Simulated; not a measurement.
## Fe(100) / 5 layers LiH / Fe(100) under bias

How much leaks through the barrier in Fe(100) / 5 layers LiH / Fe(100)?

Main program and level: unnamed code; plane-wave DFT, PBE+D3(BJ), PAW files, collinear spin; relaxation of a short slab with its lowest layers held; PAW set soft_1, in the first sound run; inputs show where later runs differ.

### Step 1. The starting structure

The cell holds 18 atoms: 8 Fe, 5 H and 5 Li. Its edges and angles: a = 2.866 Å, b = 2.866 Å, c = 35.407 Å, α = 90.0°, β = 90.0°, γ = 90.0°. It derives from LiH and Fe. Vacuum lies along c.

### Step 2. Relaxing the junction's middle

The distances at the junction aren't known in advance. A short slab of four layers a side finds them cheaply; its lowest layers are held. D3(BJ) dispersion is added in case the barrier binds weakly; it also acts between the metal's atoms, where it tends to overbind.

.

File input.yaml:

```yaml
crystal:
  lattice:
    - [2.8665, 0.0, 0.0]
    - [0.0, 2.8665, 0.0]
    - [0.0, 0.0, 35.4066948814]
  atoms:
    - { symbol: Fe, position: [0.5, 0.5, 0.1694594771], spin: 3.0 }
    - { symbol: Fe, position: [0.0, 0.0, 0.2099391097], spin: 3.0 }
    - { symbol: Fe, position: [0.5, 0.5, 0.2504187423], spin: 3.0 }
    - { symbol: Fe, position: [0.0, 0.0, 0.2908983749], spin: 3.0 }
    - { symbol: H, position: [0.0, 0.0, 0.3414885504] }
    - { symbol: Li, position: [0.5, 0.5, 0.3414885504] }
    - { symbol: H, position: [0.5, 0.5, 0.3995618406] }
    - { symbol: Li, position: [0.0, 0.0, 0.3995618406] }
    - { symbol: H, position: [0.0, 0.0, 0.4576351307] }
    - { symbol: Li, position: [0.5, 0.5, 0.4576351307] }
    - { symbol: H, position: [0.5, 0.5, 0.5157084209] }
    - { symbol: Li, position: [0.0, 0.0, 0.5157084209] }
    - { symbol: H, position: [0.0, 0.0, 0.573781711] }
    - { symbol: Li, position: [0.5, 0.5, 0.573781711] }
    - { symbol: Fe, position: [0.0, 0.0, 0.6243718866], spin: 3.0 }
    - { symbol: Fe, position: [0.5, 0.5, 0.6648515192], spin: 3.0 }
    - { symbol: Fe, position: [0.0, 0.0, 0.7053311518], spin: 3.0 }
    - { symbol: Fe, position: [0.5, 0.5, 0.7458107844], spin: 3.0 }
magnetization:
  spin_polarized: true
kpoints:
  mp_grid: { grid: [9, 9, 1] }
hamiltonian:
  xc: pbe
  dispersion: d3bj
  pseudopotentials: { kind: paw, paw: { folder: soft_1 } }
scf:
  occupations: { method: fermi_dirac, width: 0.1 }
relax:
  f_tol: 0.03
  max_steps: 80
  constraints: [{ sites: [0, 1] }]
output:
  write_potential: true
  write_density: true
  volumetric_format: npy
```

Launch:

```
$ dft run input.yaml --threads 4 --pin off --max-ram 15360MiB --backend cpu --events-out ev --progress --plain --runs-dir out
```

Numbers of over 12 decimals in the logs are rounded to 6 here.

The program printed:

```text
Warning: crystal.symmetry: narrowed to the stabiliser of the relax constraints — unitary ops 16 → 8; lowered at sites 0, 1, 16, 17 (the operations that carried what is held of a site onto what its image site leaves free; the constrained walk keeps no symmetry that its constraints do not admit)
Engine: dft, x86_64-unknown-linux-gnu
Pseudopotentials: kind: paw
Pseudopotential: Fe, paw, valence charge 16, recommended cutoff 420 eV (normal), soft_1/Fe.paw
Pseudopotential: H, paw, valence charge 1, recommended cutoff 420 eV (normal), soft_1/H.paw
Pseudopotential: Li, paw, valence charge 3, recommended cutoff 420 eV (normal), soft_1/Li.paw
Functional definition: PBE
  parameter kappa = 0.804
  parameter beta = 0.066725
  exchange = pbe_x(kappa = kappa, mu = beta*pi^2/3)
  correlation = pbe_c(beta = beta)
Crystal: 18 atoms, lattice volume = 290.931 Å³
Basis set: ecut = 420 eV, 5691 PW (Γ), exchange–correlation on 40×40×480 points (8 copies of the dense FFT grid, shifted against one another)
Bands: 104, of which v1, the nominal top of the filled ones, is band 74 counted from 1 (73 counted from 0)
Symmetry: 8 space group operations
k-points: 15 of 81
Non-local potential: Fe, projectors of the file, l = 0: 3, l = 1: 2, l = 2: 3, l = 3: 1
Non-local potential: H, projectors of the file, l = 0: 2, l = 1: 1
Non-local potential: Li, projectors of the file, l = 0: 3, l = 1: 2, l = 2: 1
PAW form: soft (Blöchl's): semilocal exchange-correlation on the pseudo side does not see the compensation charge
PAW one-centre angular grid: Fe, 590 points (default); XC on 64 Gauss nodes
PAW one-centre angular grid: H, 110 points (default); XC on 64 Gauss nodes
PAW one-centre angular grid: Li, 110 points (default); XC on 96 Gauss nodes
Initial density: superposition of atomic densities (neutral atoms: chi_scale 0, normalization atom)
Starting moments: Σ|m| = 24 μB on 8 of 18 sites
Initial wavefunctions: pseudopotential atomic-orbital guess
Functional: x = pbe(κ = 0.804, μ = 0.219515), c = pbe(β = 0.066725)
SCF iter   1: F=—  HF=-36950.614292 eV  |F-HF|=—  |Δ(HF+E_count)|=         —  Δρ=4.00e-2 (↑2.54e-2 ↓4.00e-2)  dr2=5.21e1  dr2_m=8.20e-1  M=22.288 μB ∫|m|=22.853 μB  β_m=0.30  ethr=3.10e-3  ⟨swp⟩=10.4  Hψ=15330  notcnv=0  defer=72
Mixer restart at iter 1: flushing history
preconditioner: auto → LDOS  [metal: Δε(μ)=0.016 eV  Ē_g=6.516 eV  σ=0.100 eV  W_gap=0.04  n_scr=78 (ndim 8)  ℏωp=18.7 eV  f_vac=0.331  D(μ)=10.24/eV (n_scr^D=88)]
spin=Collinear: LDOS preconditioning applied to the charge; magnetization (m = ρ↑ − ρ↓) channel mixes plain (no charge-response kernel on spin).
SCF iter   2: F=—  HF=-36948.184490 eV  |F-HF|=—  |Δ(HF+E_count)|=    2.43e0  Δρ=2.43e-2 (↑1.35e-2 ↓2.43e-2)  dr2=1.97e1  dr2_m=4.38e-1  M=22.304 μB ∫|m|=23.001 μB  β_m=0.42  ethr=3.10e-3  ⟨swp⟩=2.4  Hψ=5115  notcnv=0  defer=255
SCF iter   3: F=—  HF=-36950.171487 eV  |F-HF|=—  |Δ(HF+E_count)|=    1.99e0  Δρ=8.31e-3 (↑8.31e-3 ↓8.10e-3)  dr2=1.65e0  dr2_m=4.68e-2  M=21.875 μB ∫|m|=22.731 μB  β_m=0.41  ethr=3.10e-3  ⟨swp⟩=2.6  Hψ=5061  notcnv=0  defer=259
SCF iter   4: F=—  HF=-36950.375187 eV  |F-HF|=—  |Δ(HF+E_count)|=   2.04e-1  Δρ=4.23e-3 (↑4.23e-3 ↓3.63e-3)  dr2=5.47e-1  dr2_m=2.08e-2  M=21.721 μB ∫|m|=22.648 μB  β_m=0.61  ethr=1.11e-3  ⟨swp⟩=2.3  Hψ=4105  notcnv=0  defer=248
SCF iter   5: F=—  HF=-36950.605877 eV  |F-HF|=—  |Δ(HF+E_count)|=   2.31e-1  Δρ=2.65e-3 (↑2.65e-3 ↓2.08e-3)  dr2=9.42e-2  dr2_m=1.05e-2  M=21.447 μB ∫|m|=22.461 μB  β_m=0.67  ethr=3.69e-4  ⟨swp⟩=2.0  Hψ=4056  notcnv=0  defer=260
SCF iter   6: F=—  HF=-36950.623538 eV  |F-HF|=—  |Δ(HF+E_count)|=         —  Δρ=2.31e-3 (↑2.31e-3 ↓2.12e-3)  dr2=5.86e-3  dr2_m=1.13e-2  M=21.249 μB ∫|m|=22.273 μB  β_m=0.67  ethr=6.36e-5  ⟨swp⟩=2.0  Hψ=4615  notcnv=0  defer=262
SCF iter   7: F=—  HF=-36950.623028 eV  |F-HF|=—  |Δ(HF+E_count)|=   5.10e-4  Δρ=1.26e-3 (↑1.26e-3 ↓7.41e-4)  dr2=9.51e-3  dr2_m=2.17e-3  M=21.235 μB ∫|m|=22.249 μB  β_m=0.81  ethr=3.96e-6  ⟨swp⟩=2.1  Hψ=5521  notcnv=0  defer=269
SCF iter   8: F=—  HF=-36950.625450 eV  |F-HF|=—  |Δ(HF+E_count)|=   2.42e-3  Δρ=1.19e-3 (↑1.19e-3 ↓5.64e-4)  dr2=7.01e-3  dr2_m=6.80e-4  M=21.239 μB ∫|m|=22.238 μB  β_m=0.63  ethr=3.96e-6  ⟨swp⟩=2.0  Hψ=5633  notcnv=0  defer=270
SCF iter   9: F=—  HF=-36950.623603 eV  |F-HF|=—  |Δ(HF+E_count)|=   1.85e-3  Δρ=2.26e-4 (↑2.26e-4 ↓1.55e-4)  dr2=2.08e-4  dr2_m=4.79e-5  M=21.243 μB ∫|m|=22.239 μB  β_m=0.61  ethr=3.96e-6  ⟨swp⟩=2.0  Hψ=5287  notcnv=0  defer=270
SCF iter  10: F=—  HF=-36950.623600 eV  |F-HF|=—  |Δ(HF+E_count)|=   2.76e-6  Δρ=9.71e-5 (↑9.71e-5 ↓7.06e-5)  dr2=1.05e-4  dr2_m=5.49e-6  M=21.241 μB ∫|m|=22.235 μB  β_m=0.57  ethr=1.41e-7  ⟨swp⟩=2.6  Hψ=5148  notcnv=0  defer=269
SCF iter  11: F=—  HF=-36950.623597 eV  |F-HF|=—  |Δ(HF+E_count)|=   3.81e-6  Δρ=4.08e-5 (↑4.08e-5 ↓3.16e-5)  dr2=1.04e-5  dr2_m=2.29e-6  M=21.241 μB ∫|m|=22.234 μB  β_m=0.62  ethr=7.08e-8  ⟨swp⟩=2.0  Hψ=4165  notcnv=0  defer=268
SCF iter  12: F=-36950.623596 eV  HF=-36950.623600 eV  |F-HF|=3.49e-6  |Δ(HF+E_count)|=   3.32e-6  Δρ=2.34e-5 (↑1.66e-5 ↓2.34e-5)  dr2=4.53e-6  dr2_m=2.71e-7  M=21.240 μB ∫|m|=22.233 μB  ethr=7.05e-9  ⟨swp⟩=8.8  Hψ=21387  notcnv=0
WARN: dispersion: an atom stands within reach of a switch of its C6 between two reference coordination numbers of its element: through that C6 alone, e_disp changes by 0.025 eV or more while the distances to its neighbours run over a stretch of 0.05 Å that contains this geometry (sites counted from 0 in the run's list of atoms or, in a supercell that it derives, in that cell's: here a list of 18) — site 0 (Fe): coordination number 5.414 (about 4.92 to 5.90 with every neighbour 0.05 Å farther or nearer), switch near 5.393 between the references 9.138 (weight 0.77) and 1.648 (weight 0.23), e_disp changing by some 0.15 eV; [rest of the remark cut]
SCF 1 converged in 12 iterations: F = -36950.623596 eV  dr2 = 4.53e-6
  greatest PAW one-centre occupation: 1.001 electrons in one spin orbital (limit 2), on the Fe atom at site 0 (counted from 0), in its partial waves of l = 1
relax step   1: F+E_penalty+E_count = -36950.62359639 eV  Δ(F+E_penalty+E_count) = +0.000e0 eV  max|allowed force component| = 4.566e0 eV/Å  Δτ_max = 0.0000 Å  (12 SCF iters, dr2 threshold 2.25e-5 eV, accepted)
Initial density: handed on by an earlier stage of this run
Starting moments: Σ|m| = 24 μB on 8 of 18 sites; this step starts from the density that it was given
Initial wavefunctions: those handed on with the density
iter 1 solved again at ethr=5.65e-4 eV; its pass at ethr=3.10e-3 eV (dr2=8.37e-1 eV) is discarded
[...]
SCF iter   3: F=—  HF=-36951.210171 eV  |F-HF|=—  |Δ(HF+E_count)|=   2.87e-5  Δρ=4.10e-5 (↑4.10e-5 ↓4.05e-5)  dr2=3.66e-6  dr2_m=3.75e-6  M=16.125 μB ∫|m|=17.262 μB  β_m=0.73  ethr=6.27e-9  ⟨swp⟩=2.6  Hψ=5524  notcnv=0  defer=302
SCF iter   4: F=—  HF=-36951.210173 eV  |F-HF|=—  |Δ(HF+E_count)|=   2.61e-6  Δρ=1.78e-5 (↑1.78e-5 ↓1.07e-5)  dr2=3.81e-6  dr2_m=1.49e-7  M=16.125 μB ∫|m|=17.262 μB  β_m=0.59  ethr=2.47e-9  ⟨swp⟩=2.0  Hψ=5410  notcnv=0  defer=302
SCF iter   5: F=—  HF=-36951.210173 eV  |F-HF|=—  |Δ(HF+E_count)|=   4.90e-7  Δρ=3.60e-6 (↑3.51e-6 ↓3.60e-6)  dr2=1.13e-7  dr2_m=1.54e-8  M=16.125 μB ∫|m|=17.262 μB  β_m=0.59  ethr=2.47e-9  ⟨swp⟩=2.0  Hψ=4010  notcnv=0  defer=302
SCF iter   6: F=—  HF=-36951.210173 eV  |F-HF|=—  |Δ(HF+E_count)|=   2.55e-8  Δρ=3.73e-6 (↑3.73e-6 ↓1.72e-6)  dr2=8.68e-8  dr2_m=1.80e-8  M=16.125 μB ∫|m|=17.262 μB  β_m=0.73  ethr=7.65e-11  ⟨swp⟩=2.0  Hψ=4900  notcnv=0  defer=302
SCF iter   7: F=-36951.210173 eV  HF=-36951.210173 eV  |F-HF|=8.19e-8  |Δ(HF+E_count)|=   1.11e-8  Δρ=3.56e-6 (↑1.54e-6 ↓3.56e-6)  dr2=9.12e-8  dr2_m=1.13e-8  M=16.125 μB ∫|m|=17.262 μB  ethr=5.86e-11  ⟨swp⟩=7.0  Hψ=18198  notcnv=0
WARN: dispersion: an atom stands within reach of a switch of its C6 between two reference coordination numbers of its element: through that C6 alone, e_disp changes by 0.025 eV or more while the distances to its neighbours run over a stretch of 0.05 Å that contains this geometry (sites counted from 0 in the run's list of atoms or, in a supercell that it derives, in that cell's: here a list of 18) — site 0 (Fe): coordination number 5.336 (about 4.85 to 5.82 with every neighbour 0.05 Å farther or nearer), switch near 5.393 between the references 1.648 (weight 0.97) and 9.138 (weight 0.03), e_disp changing by some 0.15 eV; [rest of the remark cut]
SCF 25 converged in 7 iterations: F = -36951.210173 eV  dr2 = 9.12e-8
relax step  25: F+E_penalty+E_count = -36951.21017289 eV  Δ(F+E_penalty+E_count) = -1.084e-5 eV  max|allowed force component| = 2.035e-2 eV/Å  Δτ_max = 0.0030 Å  (7 SCF iters, accepted)
NSCF: frozen V_eff on 15 k-points
the band table was solved once a step of the walk had ended and its energy, with any forces and stress, was formed, with the checks that follow a solve (16885 applications of the Hamiltonian). They found nothing against the state; the energy, forces and stress were not computed again (output.eigenvalues in the input reference)
WARN: The output density's exchange-correlation potential varies sharply where the density is thin. Do not read a vacuum level from v_tot or v_xc, or from such a field of the output density. On a cell that repeats whose density bears no net charge and no dipole along the vacuum's axis use v_es (v_loc + v_h of the components); under efield.dipole_correction with no amplitude use v_es + v_field, which holds any externa [...]
an SCF from antiferromagnetic starting moments (-3.04, -3.00, -3.00, -3.00, 0.00, 0.00, 0.00, 0.00, 0.00, 0.00, 0.00, 0.00, 0.00, 0.00, 3.00, 3.00, 3.00, 3.04 Bohr magnetons, atom by atom) was not made, so that it is not known whether that order lies lower: the deck asks for what bars it, or types moments that do (magnetization.spin_polarized, in the input reference, names some of the keys), or the run goes by scf.lower_state_search: light, the default, which as a rule tries one only behind a close that has lost an order of both signs, or on which an open d or half-filled 4f shell of a PAW file has lost a moment that was set nearer to Hund's than to what is left; [rest of the remark cut]
SCF converged after 7 iterations
Magnetization: 16.1248 μB (82.0624 up, 65.9376 down)
Absolute magnetization: 17.2951 μB (∫|ρ↑−ρ↓|, with the PAW one-centre terms)
Spin contamination: 0.5316 ħ² per cell (⟨S²⟩ above its minimum at these occupations)
Per-site moments (μB) at R_I (Å): [(2.975479, 1.024016), (2.451974, 1.024016), (2.103556, 0.967739), (0.481249, 0.668086), (-0.00673231, 0.668086), (-0.00701284, 0.788334), (-0.000866347, 0.788334), (-0.000993175, 0.782690), (-0.000232336, 0.785612), (-0.000137968, 0.790745), (-0.000855291, 0.788281), (-0.000998151, 0.782396), (-0.00666546, 0.668163), (-0.00706866, 0.788281), (0.483687, 0.668163), (2.095556, 0.967798), (2.447203, 1.025438), (2.979074, 1.025438)]
Free energy (F): -36951.210173 eV
Harris-Foulkes:  -36951.210173 eV  (|F-HF|=8.19e-8)
Internal energy: -36950.920796 eV  (E = F + TS)
E sigma→0 (E₀):  -36951.065484 eV
Entropy (-TS):   -0.289377 eV (-16.077 meV/atom)
Fermi energy:    5.016500 eV
--- Per-component energies (eV) ---
  E_band       = -3840.884237
  E_kinetic    = 2791.666570
  E_local      = -198643.760413  (includes V_loc(G=0)·N_el)
  E_nonlocal   = 2226.472608
  E_hartree    = 96866.765666
  E_xc         = -971.894898
  E_vxc        = -1248.802673  (∫ρ·V_xc dr)
  E_paw        = -11182.492250  (= ΣΔE_a)
  E_vpaw       = -2699.958624  (= ΣTr[D̂ρ^β])
  E_aug_tail   = -0.011521  (compensation charges beyond the density's cutoff)
  E_ewald      = 71966.587361
  E_disp       = -4.253919  (pairwise vdW)
  E_smearing   = -0.289377  (= −TS)
  E_closure    = -0.000000  (closes the sum)
  Σ components = -36951.210173   (vs F -36951.210173, Δ=0.00e0)
--- Forces (eV/Å), atoms counted from 1 ---
  atom   1  Fe    -0.00000000     0.00000000    -0.23072930
  atom   2  Fe     0.00000000     0.00000000     0.23026942
  atom   3  Fe     0.00000000     0.00000000     0.00085112
  atom   4  Fe     0.00000000     0.00000000     0.00025778
  atom   5  H     -0.00000000     0.00000000    -0.00036469
  atom   6  Li     0.00000000     0.00000000     0.00076398
  atom   7  H     -0.00000000     0.00000000    -0.00172873
  atom   8  Li     0.00000000     0.00000000     0.00095042
  atom   9  H      0.00000000     0.00000000     0.00032699
  atom  10  Li     0.00000000     0.00000000    -0.00034353
  atom  11  H      0.00000000     0.00000000     0.00091423
  atom  12  Li    -0.00000000     0.00000000    -0.00096156
  atom  13  H      0.00000000     0.00000000    -0.00020963
  atom  14  Li    -0.00000000     0.00000000    -0.00038637
  atom  15  Fe     0.00000000     0.00000000    -0.01663643
  atom  16  Fe     0.00000000     0.00000000     0.01904355
  atom  17  Fe     0.00000000     0.00000000    -0.02035121
  atom  18  Fe     0.00000000     0.00000000     0.01836967
  max |Σ_I F_I| component: 3.57e-5 eV/Å
--- Band table (eV; the first three rows and the last of 30) ---
  k-point 0 ↑: bands = [... 70 lower, 3.7040, 3.7040, 3.7120, 3.7120, 3.9201, 3.9248, 4.0875, 4.1056, ... 26 higher]
  k-point 1 ↑: bands = [... 70 lower, 3.6378, 3.6450, 3.8731, 3.8828, 3.8850, 3.8921, 4.0885, 4.1045, ... 26 higher]
  k-point 2 ↑: bands = [... 70 lower, 3.5740, 3.5819, 3.7846, 3.7869, 4.0383, 4.0497, 4.1423, 4.1429, ... 26 higher]
  k-point 14 ↓: bands = [... 70 lower, 6.1918, 6.2837, 6.2916, 6.3689, 6.3767, 6.3814, 6.4100, 6.4689, ... 26 higher]
--- Relaxed structure (25 steps of the walk, 20 accepted, 0 SCFs on fresh bases) ---
  F+E_penalty+E_count = -36951.21017289 eV   max|allowed force component| = 2.035e-2 eV/Å
  atoms:
    - { symbol: Fe, position: [0.5, 0.5, 0.169459] }
    - { symbol: Fe, position: [0.0, 0.0, 0.209939] }
    - { symbol: Fe, position: [0.5, 0.5, 0.252302] }
    - { symbol: Fe, position: [0, 0.0, 0.285666] }
    - { symbol: H, position: [0, 0.0, 0.331408] }
    - { symbol: Li, position: [0.5, 0.5, 0.330667] }
    - { symbol: H, position: [0.5, 0.5, 0.384643] }
    - { symbol: Li, position: [0, 0.0, 0.384998] }
    - { symbol: H, position: [0, 0.0, 0.438788] }
    - { symbol: Li, position: [0.5, 0.5, 0.438796] }
    - { symbol: H, position: [0.5, 0.5, 0.492938] }
    - { symbol: Li, position: [0, 0.0, 0.492589] }
    - { symbol: H, position: [0, 0.0, 0.546159] }
    - { symbol: Li, position: [0.5, 0.5, 0.546910] }
    - { symbol: Fe, position: [0, 0.0, 0.591907] }
    - { symbol: Fe, position: [0.5, 0.5, 0.625278] }
    - { symbol: Fe, position: [0, 0.0, 0.667299] }
    - { symbol: Fe, position: [0.5, 0.5, 0.707947] }
```

The job ended after 8.9 min (4 threads of Intel Xeon Platinum 8375C at 2.90GHz (Ice Lake), shared host; peak memory 1.4 GiB; 34 min of CPU time).

Step by step (22 of 25):

```tsv
step	energy less that of the first step (eV)	largest force component (eV/Å)
1	0.0000	4.5664
2	-0.0210	1.2602
3	-0.1361	1.0759
4	-0.2574	0.6986
6	-0.1586	0.2780
7	-0.2846	0.4226
8	-0.2996	0.5524
9	-0.3241	0.4471
10	-0.3458	0.2363
11	-0.3565	0.5186
12	-0.4216	0.6354
14	-0.5520	0.5409
15	-0.5781	0.3395
16	-0.5229	1.4364
17	-0.5748	0.7239
18	-0.5794	2.0063
19	-0.5709	0.5447
20	-0.5854	0.4049
22	-0.5865	0.1380
23	-0.5866	0.0382
24	-0.5866	0.0303
25	-0.5866	0.0204
```

Relaxation steps 5, 6, 16, 17, 19 were tried and not accepted.

The atoms that moved most (Å):

```tsv
atom	dx	dy	dz	length
Fe16	0.000	0.000	-1.401	1.401
Fe17	0.000	0.000	-1.347	1.347
Fe18	0.000	0.000	-1.341	1.341
Fe15	0.000	0.000	-1.149	1.149
H13	0.000	0.000	-0.978	0.978
Li14	0.000	0.000	-0.951	0.951
Li12	0.000	0.000	-0.819	0.819
H11	0.000	0.000	-0.806	0.806
```

This step gave:

```
free energy             : -36951.2102 eV
energy at zero smearing : -36951.0655 eV
Fermi energy            : 5.016 eV
magnetization           : 16.12 μB
absolute magnetization  : 17.30 μB
```

The largest force component on a free atom ends at 0.020 eV/Å, under the tolerance of 0.03, after 25 steps.

[end of part 1 of 3]

[Logs are printed without paths, hosts, clocks, repeated set-up lines and the standing remarks that a program may print on its own settings, such as how far it seeks lower states.]

[Hosts, paths, dates, database ids (printed as entryN), source tags and the programs' standing remarks are cut or masked in the printed files.]
